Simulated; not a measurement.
# ScCuSO (built on the sites of a database entry of ScCuS2): phonon inputs changed, part 2 of 2

Wanted: the effect of changed and faulty phonon settings on ScCuSO (built on the sites of a database entry of ScCuS2).

DFT LDA, scalar-relativistic, plane waves, norm-conserving pseudopotentials.

So far. Step 2 (Modes at Γ): Before it was imposed, the acoustic sum rule was missed by 3.4e-4 eV/Å² and the charge sum rule by 0.0019 e. Small misses are needed for a sound result but don't prove that mesh and cutoff are converged. The lowest optical mode is imaginary, 102.0i cm⁻¹, so the energy falls along it.

The structure was built from a prototype and need not be the compound's stable phase.

### 3. Test: a typed displacement of 0.3 Å

The change under test: a typed displacement of 0.3 Å. A short step drowns in force noise and a long one picks up anharmonic terms. Against the base run the input also has finite displacements, to which this key belongs, in place of linear response, in the unit cell, no field response and a cap on SCF iterations.

Contents of input.yaml:

```yaml
crystal:
  lattice:
    - [3.3269663896, -2.639e-06, 0.0]
    - [-1.6634809093, 2.8812387304, 0.0]
    - [0.0, 0.0, 5.7315639064]
  atoms:
    - { symbol: Sc, position: [0.0, 0.0, 0.043609255] }
    - { symbol: Cu, position: [0.3333333333, 0.6666666667, 0.4027407295] }
    - { symbol: S, position: [0.3333333333, 0.6666666667, 0.774721594] }
    - { symbol: O, position: [0.6666666667, 0.3333333333, 0.2217284215] }
kpoints:
  mp_grid: { grid: [15, 15, 8] }
hamiltonian:
  xc: lda
  pseudopotentials: { kind: nc }
scf:
  occupations: { method: fixed }
  max_iter: 90
output:
  eigenvalues: true
phonons:
  method: fd
  supercell: [1, 1, 1]
  amplitude: 0.3
```

Started as:

```bash
dft run input.yaml --threads 4 --pin off --max-ram 14336MiB --backend cpu --events-out ev --progress --plain --runs-dir out
```

The log of the run:

```text
[...]
Crystal: 4 atoms, lattice volume = 54.942 Å³
Basis set: ecut = 1251.723767 eV, 5529 PW (Γ)
Bands: 26, of which v1, the nominal top of the filled ones, is band 21 counted from 1 (20 counted from 0)
Symmetry: 6 space group operations
k-points: 192 of 1800 (time reversal used)
[...]
SCF iter   1: F=—  HF=-7228.037796 eV  |F-HF|=—  |Δ(HF+E_count)|=         —  Δρ=1.21e-1  dr2=1.53e1  ethr=3.10e-3  ⟨swp⟩=4.8  Hψ=19031  notcnv=0  defer=460
[...]
SCF iter  12: F=-7225.938082 eV  HF=-7225.938082 eV  |F-HF|=2.70e-10  |Δ(HF+E_count)|=  3.28e-10  Δρ=1.04e-6  dr2=6.27e-10  ethr=2.38e-12  ⟨swp⟩=13.2  Hψ=27449  notcnv=0
SCF 1 converged in 12 iterations: F = -7225.938082 eV  dr2 = 6.27e-10
WARN: the harmonic batch is taken at displacements of 0.01875 Å and a dr2 threshold of 1.0e-9 eV from here on, in place of the typed 0.3 Å and 1.0e-9 eV, a step that its levels, its solves or its constants may not bear out (scf.occupations.method, Limitations)
SCF iter   1: F=—  HF=-7228.037796 eV  |F-HF|=—  |Δ(HF+E_count)|=         —  Δρ=1.21e-1  dr2=1.53e1  ethr=3.10e-3  ⟨swp⟩=4.8  Hψ=19031  notcnv=0  defer=460
[...]
SCF iter  12: F=-7225.938082 eV  HF=-7225.938082 eV  |F-HF|=2.70e-10  |Δ(HF+E_count)|=  3.28e-10  Δρ=1.04e-6  dr2=6.27e-10  ethr=2.38e-12  ⟨swp⟩=13.2  Hψ=27449  notcnv=0
SCF 2 converged in 12 iterations: F = -7225.938082 eV  dr2 = 6.27e-10
Symmetry: 2 space group operations
k-points: 488 of 1800 (time reversal used)
[...]
iter 1 solved again at ethr=3.10e-6 eV; its pass at ethr=3.10e-3 eV (dr2=1.30e-3 eV) is discarded
[...]
SCF iter   9: F=-7225.936319 eV  HF=-7225.936319 eV  |F-HF|=1.82e-12  |Δ(HF+E_count)|=  2.18e-11  Δρ=1.63e-7  dr2=1.15e-11  ethr=1.00e-12  ⟨swp⟩=5.4  Hψ=48722  notcnv=0
SCF 3 converged in 9 iterations: F = -7225.936319 eV  dr2 = 1.15e-11
[...]
SCF iter   9: F=-7225.936331 eV  HF=-7225.936331 eV  |F-HF|=6.37e-12  |Δ(HF+E_count)|=  2.00e-11  Δρ=1.91e-7  dr2=1.56e-11  ethr=1.00e-12  ⟨swp⟩=5.6  Hψ=49394  notcnv=0
SCF 4 converged in 9 iterations: F = -7225.936331 eV  dr2 = 1.56e-11
[...]
SCF iter   9: F=-7225.937623 eV  HF=-7225.937623 eV  |F-HF|=1.82e-12  |Δ(HF+E_count)|=  4.18e-11  Δρ=1.33e-7  dr2=8.58e-12  ethr=1.00e-12  ⟨swp⟩=5.2  Hψ=47312  notcnv=0
SCF 5 converged in 9 iterations: F = -7225.937623 eV  dr2 = 8.58e-12
[...]
SCF iter   9: F=-7225.937632 eV  HF=-7225.937632 eV  |F-HF|=0.00e0  |Δ(HF+E_count)|=  3.64e-11  Δρ=1.37e-7  dr2=8.91e-12  ethr=1.00e-12  ⟨swp⟩=5.3  Hψ=48193  notcnv=0
SCF 6 converged in 9 iterations: F = -7225.937632 eV  dr2 = 8.91e-12
[...]
SCF iter   9: F=-7225.936347 eV  HF=-7225.936347 eV  |F-HF|=8.19e-12  |Δ(HF+E_count)|=  1.06e-10  Δρ=2.35e-7  dr2=2.32e-11  ethr=1.00e-12  ⟨swp⟩=6.0  Hψ=53185  notcnv=0
SCF 7 converged in 9 iterations: F = -7225.936347 eV  dr2 = 2.32e-11
[...]
SCF iter   9: F=-7225.936385 eV  HF=-7225.936385 eV  |F-HF|=3.64e-12  |Δ(HF+E_count)|=  6.73e-11  Δρ=2.24e-7  dr2=1.93e-11  ethr=1.00e-12  ⟨swp⟩=6.0  Hψ=53023  notcnv=0
SCF 8 converged in 9 iterations: F = -7225.936385 eV  dr2 = 1.93e-11
[...]
SCF iter   9: F=-7225.937360 eV  HF=-7225.937360 eV  |F-HF|=6.37e-12  |Δ(HF+E_count)|=  2.91e-11  Δρ=1.34e-7  dr2=8.51e-12  ethr=1.00e-12  ⟨swp⟩=5.2  Hψ=47840  notcnv=0
SCF 9 converged in 9 iterations: F = -7225.937360 eV  dr2 = 8.51e-12
[...]
SCF iter   9: F=-7225.937323 eV  HF=-7225.937323 eV  |F-HF|=2.73e-12  |Δ(HF+E_count)|=  1.82e-11  Δρ=1.69e-7  dr2=1.62e-11  ethr=1.00e-12  ⟨swp⟩=5.9  Hψ=49743  notcnv=0
SCF 10 converged in 9 iterations: F = -7225.937323 eV  dr2 = 1.62e-11
the harmonic batch is solved at displacements of 0.009375 Å and a dr2 threshold of 8.8e-10 eV too, to whose constants those of 0.01875 Å and 1.0e-9 eV are held (scf.occupations.method, Limitations)
SCF iter   1: F=—  HF=-7228.037796 eV  |F-HF|=—  |Δ(HF+E_count)|=         —  Δρ=1.21e-1  dr2=1.53e1  ethr=3.10e-3  ⟨swp⟩=4.8  Hψ=19031  notcnv=0  defer=460
[...]
SCF iter  12: F=-7225.938082 eV  HF=-7225.938082 eV  |F-HF|=2.84e-10  |Δ(HF+E_count)|=  3.26e-10  Δρ=1.06e-6  dr2=6.40e-10  ethr=2.09e-12  ⟨swp⟩=13.2  Hψ=27611  notcnv=0
SCF 11 converged in 12 iterations: F = -7225.938082 eV  dr2 = 6.40e-10
[...]
SCF iter   8: F=-7225.937643 eV  HF=-7225.937643 eV  |F-HF|=9.09e-13  |Δ(HF+E_count)|=  4.82e-11  Δρ=3.33e-7  dr2=3.86e-11  ethr=1.00e-12  ⟨swp⟩=4.2  Hψ=58044  notcnv=0
SCF 12 converged in 8 iterations: F = -7225.937643 eV  dr2 = 3.86e-11
[...]
SCF iter   8: F=-7225.937644 eV  HF=-7225.937644 eV  |F-HF|=7.28e-12  |Δ(HF+E_count)|=  3.46e-11  Δρ=3.65e-7  dr2=4.94e-11  ethr=1.00e-12  ⟨swp⟩=4.6  Hψ=58112  notcnv=0
SCF 13 converged in 8 iterations: F = -7225.937644 eV  dr2 = 4.94e-11
[...]
SCF iter   8: F=-7225.937965 eV  HF=-7225.937965 eV  |F-HF|=5.46e-12  |Δ(HF+E_count)|=  3.64e-11  Δρ=3.54e-7  dr2=5.56e-11  ethr=1.00e-12  ⟨swp⟩=4.3  Hψ=58797  notcnv=0
SCF 14 converged in 8 iterations: F = -7225.937965 eV  dr2 = 5.56e-11
[...]
SCF iter   8: F=-7225.937972 eV  HF=-7225.937972 eV  |F-HF|=4.55e-12  |Δ(HF+E_count)|=  1.73e-11  Δρ=3.88e-7  dr2=5.84e-11  ethr=1.00e-12  ⟨swp⟩=4.1  Hψ=59186  notcnv=0
SCF 15 converged in 8 iterations: F = -7225.937972 eV  dr2 = 5.84e-11
[...]
SCF iter   9: F=-7225.937654 eV  HF=-7225.937654 eV  |F-HF|=4.55e-12  |Δ(HF+E_count)|=  2.55e-11  Δρ=1.31e-7  dr2=6.84e-12  ethr=1.00e-12  ⟨swp⟩=5.4  Hψ=47356  notcnv=0
SCF 16 converged in 9 iterations: F = -7225.937654 eV  dr2 = 6.84e-12
[...]
SCF iter   9: F=-7225.937653 eV  HF=-7225.937653 eV  |F-HF|=4.55e-12  |Δ(HF+E_count)|=  1.09e-11  Δρ=1.14e-7  dr2=4.89e-12  ethr=1.00e-12  ⟨swp⟩=5.2  Hψ=46959  notcnv=0
SCF 17 converged in 9 iterations: F = -7225.937653 eV  dr2 = 4.89e-12
[...]
SCF iter   8: F=-7225.937900 eV  HF=-7225.937900 eV  |F-HF|=1.18e-11  |Δ(HF+E_count)|=  7.00e-11  Δρ=4.09e-7  dr2=9.41e-11  ethr=1.00e-12  ⟨swp⟩=4.0  Hψ=57278  notcnv=0
SCF 18 converged in 8 iterations: F = -7225.937900 eV  dr2 = 9.41e-11
[...]
SCF iter   9: F=-7225.937895 eV  HF=-7225.937895 eV  |F-HF|=3.64e-12  |Δ(HF+E_count)|=  9.09e-12  Δρ=7.46e-8  dr2=3.37e-12  ethr=1.00e-12  ⟨swp⟩=5.1  Hψ=45333  notcnv=0
SCF 19 converged in 9 iterations: F = -7225.937895 eV  dr2 = 3.37e-12
the harmonic batch is taken at displacements of 0.009375 Å and a dr2 threshold of 8.8e-10 eV from here on, in place of 0.01875 Å and 1.0e-9 eV, a step that its levels, its solves or its constants may not bear out (scf.occupations.method, Limitations); of what is allowed (1 % of a squared frequency or a pattern's product, and what the solves leave) the two part by 0.37
SCF converged after 12 iterations
Free energy (F): -7225.938082 eV
[...]
Internal energy: -7225.938082 eV  (E = F + TS)
E sigma→0 (E₀):  -7225.938082 eV
Fermi energy:    11.125550 eV
[...]
--- Forces (eV/Å), atoms counted from 1 ---
  atom   1  Sc     0.00000000     0.00000000    -0.00000283
  atom   2  Cu    -0.00000000    -0.00000000    -0.00067057
  atom   3  S      0.00000000    -0.00000000     0.00059519
  atom   4  O     -0.00000000     0.00000000     0.00006304
  max |Σ_I F_I| component: 1.52e-5 eV/Å
--- Band table (eV; the first three rows and the last of 192) ---
  k-point 0: bands = [... 17 lower, 9.2871, 9.7406, 11.1255, 11.1255, 11.3875, 13.3276, 13.3276, 13.4652, ... 1 higher]
  k-point 1: bands = [... 17 lower, 9.3188, 9.6100, 11.0706, 11.0706, 11.6797, 13.3172, 13.3172, 13.4835, ... 1 higher]
  k-point 2: bands = [... 17 lower, 9.4064, 9.4154, 10.9289, 10.9289, 12.2682, 13.2961, 13.2961, 13.5659, ... 1 higher]
  k-point 191: bands = [... 17 lower, 8.8316, 9.6217, 9.7452, 9.8575, 13.2586, 13.5205, 14.3779, 15.4482, ... 1 higher]
--- Phonons: 8 displaced members + reference (amplitude 0.009375 Å, Σ member SCF iterations 67) ---
  symmetry images taken by strict's conditions (phonons.symmetry_images: auto; settled by no image being taken that strict refuses); asymmetry of the core-correction force 2.2e-12 eV/Å at the most on a site, 3.9e-12 eV/Å summed over every site of the supercell
  ASR residual: 5.039e-4 → 0.000e0 eV/Å²; symmetrization residual: 2.823e-4 eV/Å²
  largest component of a force at the reference: 6.7e-4 eV/Å
  ASR residual per site (eV/Å²): 2.11e-4 3.02e-4 1.28e-4 5.04e-4
[...]
density of states and harmonic sums: on the 21×21×11 q-mesh, interpolated from the force constants of a 1×1×1 supercell (no non-analytic term)
  largest difference from the sums on the solved wave vectors: F 4.59e-1 eV, S 7.11e-4 and C_V 2.52e-4 eV/K
  zero-point energy: 0.150217 eV/cell   skipped modes (ω ≤ 0): 1001, of them read as no rigid motion or as one in doubt: 998 (2.073e0 modes/cell left out, lowest -101.93 cm⁻¹)   left out of the sums: 1.73e-1 of the cell's modes: C_V's classical limit lies that fraction below 3 k_B per atom; for a crystal, a wire or a layer, F and S can be off by more, and a phonons.interpolated_qmesh denser along its periods is the remedy for the sampling
```

It took 8.3 min on 4 threads of Intel Xeon 6975P-C (Granite Rapids), shared host; peak memory 2.1 GiB; 33 min of CPU time.

Numbers from this step:

```
sum-rule residual before enforcement                    : 5.04e-4 eV/Å²
highest optical mode at the zone centre (no LO-TO term) : 473.6 cm⁻¹
lowest optical zone-centre mode                         : -101.9 cm⁻¹
```

Without the LO-TO term. Patterns of degenerate modes are one choice out of their space. Modes at Γ, with each element's share of the kinetic energy (negative means imaginary):

| mode | frequency (cm⁻¹) | symmetry | Sc % | Cu % | S % | O % |
| --- | --- | --- | --- | --- | --- | --- |
| 1 | -101.9 | E | 13 | 58 | 13 | 16 |
| 2 | -101.9 | E | 13 | 58 | 13 | 16 |
| 3 | 0.0 | acoustic | 29 | 41 | 20 | 10 |
| 4 | 0.0 | acoustic | 29 | 41 | 20 | 10 |
| 5 | 0.0 | acoustic | 29 | 41 | 20 | 10 |
| 6 | 240.6 | E | 14 | 0 | 65 | 21 |
| 7 | 240.6 | E | 14 | 0 | 65 | 21 |
| 8 | 241.2 | A1 | 20 | 53 | 2 | 25 |
| 9 | 274.1 | E | 44 | 1 | 1 | 53 |
| 10 | 274.1 | E | 44 | 1 | 1 | 53 |
| 11 | 387.6 | A1 | 34 | 3 | 1 | 63 |
| 12 | 473.6 | A1 | 17 | 4 | 76 | 2 |

With finite displacements and a typed displacement of 0.3 Å in place of linear response, the modes at Γ move by up to 0.1 cm⁻¹. The program judged the typed step too long and went on with 0.009375 Å, as its log says.

### 4. Outcome

```
highest optical mode at the zone centre (no LO-TO term), base                          : 474 cm⁻¹
lowest optical zone-centre mode, base                                                  : -102 cm⁻¹
highest optical mode at the zone centre (no LO-TO term), a typed displacement of 0.3 Å : 474 cm⁻¹
lowest optical zone-centre mode, a typed displacement of 0.3 Å                         : -102 cm⁻¹
```

With finite displacements and a typed displacement of 0.3 Å in place of linear response, the modes at Γ move by up to 0.1 cm⁻¹. The program judged the typed step too long and went on with 0.009375 Å, as its log says. The base run itself has imaginary modes: it ran to its end, but the structure is not a minimum. With the field response the log warns that the k mesh is coarse for the force constants too, so the frequencies may not be converged. In at least one run the field response is not settled by the k meshes in reach, so its dielectric tensor, Born charges and longitudinal modes are rough. The starting cell was built on a prototype and not taken from a measurement, so the phase need not exist. These are harmonic frequencies at zero temperature: anharmonic shifts, linewidths and thermal expansion are left out.

[Logs are printed without paths, hosts, clocks, repeated set-up lines and the standing remarks that a program may print on its own settings, such as how far it seeks lower states.]

[Hosts, paths, dates, database ids (printed as entryN), source tags and the programs' standing remarks are cut or masked in the printed files.]
